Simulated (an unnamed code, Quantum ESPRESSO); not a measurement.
# Complex bands of CaF2, fluorite type, lattice constant set to 5.417 Å, part 3 of 4

How good a tunnel barrier is CaF2, fluorite type, lattice constant set to 5.417 Å?

Quantum ESPRESSO 7.5; plane-wave DFT, LDA, GBRV ultrasoft pseudopotentials; cross-check by the unnamed code with PAW datasets.

So far. Step 2 (Self-consistent run): The run needed 10 iterations to bring the estimated error under 1e-09 Ry.

### 3. Complex bands with pwcond.x (continued)

Level of this step: complex band structure by pwcond; plane-wave DFT, LDA, GBRV ultrasoft pseudopotentials (Quantum ESPRESSO).

K across = (1/4, 0) in the cell's reciprocal vectors; values within 0.0025 1/Å of each other count once, columns are sorted by size at each energy, a dash where no further value was kept. Im kz of the slowest decaying states against energy, zero at the highest filled level of the SCF mesh:

| energy (eV) | decay 1 (Å⁻¹) | decay 2 (Å⁻¹) | decay 3 (Å⁻¹) |
| --- | --- | --- | --- |
| -2.10 | 0.509 | 0.835 | 1.07 |
| -1.80 | 0.413 | 0.592 | 0.642 |
| -1.50 | 0.184 | 0.675 | 0.683 |
| -1.20 | 0.337 | 0.607 | 0.649 |
| -0.90 | 0.311 | 0.37 | 0.566 |
| -0.60 | 0.269 | 1.02 | 1.40 |
| -0.30 | 0.477 | 0.626 | 0.975 |
| 0.00 | 0.15 | 0.219 | 0.641 |
| 0.30 | 0.287 | 0.313 | 0.738 |
| 0.60 | 0.367 | 0.377 | 0.807 |
| 0.90 | 0.424 | 0.861 | 1.06 |
| 1.20 | 0.462 | 0.47 | 0.904 |
| 1.50 | 0.492 | 0.506 | 0.94 |
| 1.80 | 0.517 | 0.536 | 0.97 |
| 2.10 | 0.538 | 0.561 | 0.996 |
| 2.40 | 0.555 | 0.582 | 1.02 |
| 2.70 | 0.568 | 0.599 | 1.04 |
| 3.00 | 0.579 | 0.613 | 1.05 |
| 3.30 | 0.587 | 0.625 | 1.07 |
| 3.60 | 0.593 | 0.634 | 1.08 |
| 4.20 | 0.597 | 0.646 | 1.07 |
| 4.50 | 0.595 | 0.648 | 1.03 |
| 4.80 | 0.591 | 0.649 | 1.00 |
| 5.10 | 0.583 | 0.647 | 0.969 |
| 5.40 | 0.572 | 0.643 | 0.935 |
| 5.70 | 0.557 | 0.636 | 0.902 |
| 6.00 | 0.538 | 0.626 | 0.869 |
| 6.30 | 0.512 | 0.612 | 0.836 |
| 6.60 | 0.48 | 0.593 | 0.804 |
| 6.90 | 0.439 | 0.566 | 0.771 |
| 7.20 | 0.386 | 0.528 | 0.722 |
| 7.50 | 0.316 | 0.469 | 0.676 |
| 8.10 | 0.209 | 0.592 | 0.64 |
| 8.40 | 0.55 | 0.6 | 0.776 |
| 8.70 | 0.502 | 0.549 | 0.623 |
| 9.00 | 0.131 | 0.389 | 0.443 |
| 9.30 | 0.227 | 0.364 | 1.06 |
| 9.60 | 0.234 | 0.412 | 1.02 |
| 9.90 | 0.182 | 0.474 | 0.961 |

### 4. Complex band structure, with nz1 = 11

How much does a setting matter? One run is repeated with a change.

cbs.w.in reads:

```
&inputcond
  outdir = './out'
  prefixl = 'scf'
  band_file = 'cbs.w'
  ikind = 0
  ewind = 4.0
  epsproj = 1e-05
  nz1 = 11
  energy0 = 9.9
  denergy = -0.3
/
4
  0.00000000 0.00000000 1.00000000
  0.50000000 0.00000000 1.00000000
  0.50000000 0.50000000 1.00000000
  0.25000000 0.00000000 1.00000000
41
```

Started as:

```
> OMP_NUM_THREADS=1 mpirun -n 2 pwcond.x -in cbs.w.in > cbs.w.out
```

Output:

```text
[banner, memory and clock lines left out]
Program PWCOND v.7.5 starts
[citation notice left out]

[...]
./out/scf.save/

     IMPORTANT: XC functional enforced from input :
     Exchange-correlation= PZ
                           (   1   1   0   0   0   0   0)
     Any further DFT definition will be discarded
     Please, verify this is what you really want

     Check: negative core charge=   -0.000001
     Reading collected, re-writing distributed wavefunctions

===== INPUT FILE containing the left lead =====

     GEOMETRY:

     lattice parameter (alat)  =       7.2384  a.u.
     the volume                =     536.3436 (a.u.)^3
     the cross section         =      52.3945 (a.u.)^2
     l of the unit cell        =       1.4142 (alat)
     number of atoms/cell      =            6
     number of atomic types    =            2

     crystal axes: (cart. coord. in units of alat)
               a(1) = (  1.0000  0.0000  0.0000 )
               a(2) = (  0.0000  1.0000  0.0000 )
               a(3) = (  0.0000  0.0000  1.4142 )

   Cartesian axes

     site n.     atom                  positions (alat units)
          1        Ca     tau(  1)=(  0.0000  0.0000  1.4142  )
          2        F      tau(  2)=(  0.5000  0.0000  0.3536  )
          3        F      tau(  3)=(  0.0000  0.5000  0.3536  )
          4        Ca     tau(  4)=(  0.5000  0.5000  0.7071  )
          5        F      tau(  5)=(  0.5000  0.0000  1.0607  )
          6        F      tau(  6)=(  0.0000  0.5000  1.0607  )

     nr1s                      =           30
     nr2s                      =           30
     nr3s                      =           45
     nr1sx                     =           30
     nr2sx                     =           30
     nr3sx                     =           45
     nr1                       =           36
     nr2                       =           36
     nr3                       =           48
     nr1x                      =           36
     nr2x                      =           36
     nr3x                      =           48

 _______________________________
  Radii of nonlocal spheres:

     type       ibeta     ang. mom.          radius (alat units)
       Ca         1         0                    0.2780
       Ca         2         0                    0.2780
       Ca         3         1                    0.2780
       Ca         4         1                    0.2780
       Ca         5         2                    0.2780
       Ca         6         2                    0.2780
       F          1         0                    0.1951
       F          2         0                    0.1951
       F          3         1                    0.1951
       F          4         1                    0.1951
----- General information -----

----- Complex band structure calculation -----

     nrx                       =           30
     nry                       =           30
     nz1                       =           11

     energy0               =         9.9E+00
     denergy               =        -3.0E-01
     nenergy               =         41
     ecut2d                =         4.0E+01
     ewind                 =         4.0E+00
     epsproj               =         1.0E-05

     number of k_|| points=    4
                       cryst. coord.
        k(    1) = (   0.0000000   0.0000000), wk =   0.2500000
        k(    2) = (   0.5000000   0.0000000), wk =   0.2500000
        k(    3) = (   0.5000000   0.5000000), wk =   0.2500000
        k(    4) = (   0.2500000   0.0000000), wk =   0.2500000
----- Information about left lead -----

     nocros                   =           18
     noins                    =           50
     norb                     =           86
     norbf                    =           86
     nrz                      =           45

      iorb      type   ibeta   ang. mom.   m       position (alat)
        1        1       1        0        1   taunew(   1)=(  0.0000  0.0000  0.0000)
        2        1       2        0        1   taunew(   2)=(  0.0000  0.0000  0.0000)
[...]
86        1       6        2        5   taunew(  86)=(  0.0000  0.0000  1.4142)
 ngper, shell number =          177          27
 ngper, n2d =          177         122
---  E-Ef =    9.9000000  k =    0.0000000   0.0000000
---  ie =          1  ik =          1
 Nchannels of the left tip =            3
 Right moving states:
   k1(2pi/a)   k2(2pi/a)   E-Ef (eV)
   0.2403726  -0.0000000   9.9000000
  -0.3140434   0.0000000   9.9000000
  -0.4168198   0.0000000   9.9000000
 Left moving states:
   k1(2pi/a)   k2(2pi/a)   E-Ef (eV)
  -0.2403726  -0.0000000   9.9000000
   0.3140434   0.0000000   9.9000000
   0.4168198   0.0000000   9.9000000

---  E-Ef =    9.6000000  k =    0.0000000   0.0000000
---  ie =          2  ik =          1
 Nchannels of the left tip =            3
 Right moving states:
   k1(2pi/a)   k2(2pi/a)   E-Ef (eV)
   0.0558453  -0.0000000   9.6000000
  -0.4599856   0.0000000   9.6000000
   0.4950694  -0.0000000   9.6000000
 Left moving states:
   k1(2pi/a)   k2(2pi/a)   E-Ef (eV)
  -0.0558453  -0.0000000   9.6000000
   0.4599856   0.0000000   9.6000000
  -0.4950694   0.0000000   9.6000000
[... further energies and points left out ...]
---  E-Ef =   -1.8000000  k =    0.2500000   0.0000000
---  ie =         40  ik =          4
 Nchannels of the left tip =            3
 Right moving states:
   k1(2pi/a)   k2(2pi/a)   E-Ef (eV)
   0.2196197  -0.0000000  -1.8000000
   0.3726480  -0.0000000  -1.8000000
  -0.4003592  -0.0000000  -1.8000000
 Left moving states:
   k1(2pi/a)   k2(2pi/a)   E-Ef (eV)
  -0.2196197   0.0000000  -1.8000000
  -0.3726480   0.0000000  -1.8000000
   0.4003592   0.0000000  -1.8000000

---  E-Ef =   -2.1000000  k =    0.2500000   0.0000000
---  ie =         41  ik =          4
 Nchannels of the left tip =            2
 Right moving states:
   k1(2pi/a)   k2(2pi/a)   E-Ef (eV)
   0.1368837  -0.0000000  -2.1000000
   0.3440110  -0.0000000  -2.1000000
 Left moving states:
   k1(2pi/a)   k2(2pi/a)   E-Ef (eV)
  -0.1368837  -0.0000000  -2.1000000
  -0.3440110   0.0000000  -2.1000000

[...]
```

Beside the run it was changed from:

```csv
quantity,this run,unchanged run,difference
peak of the smallest κ at the zone centre (Å⁻¹),0.505,0.505,0
"peak of the smallest κ at (1/2, 0) (Å⁻¹)",0.7,0.7,0
"peak of the smallest κ at (1/2, 1/2) (Å⁻¹)",0.855,0.855,0
```

The physical values in this table stay within 0.05 %.

(Part 3 of 4 ends here.)

[Logs are printed without paths, hosts, clocks, repeated set-up lines and the standing remarks that a program may print on its own settings, such as how far it seeks lower states.]

[Hosts, paths, dates, database ids (printed as entryN), source tags and the programs' standing remarks are cut or masked in the printed files.]

[Maps of the electrostatic potential energy from the unnamed code leave out the sawtooth potential of an applied field or a dipole correction, so their vacuum need not be flat; planar profiles and work functions include it.]
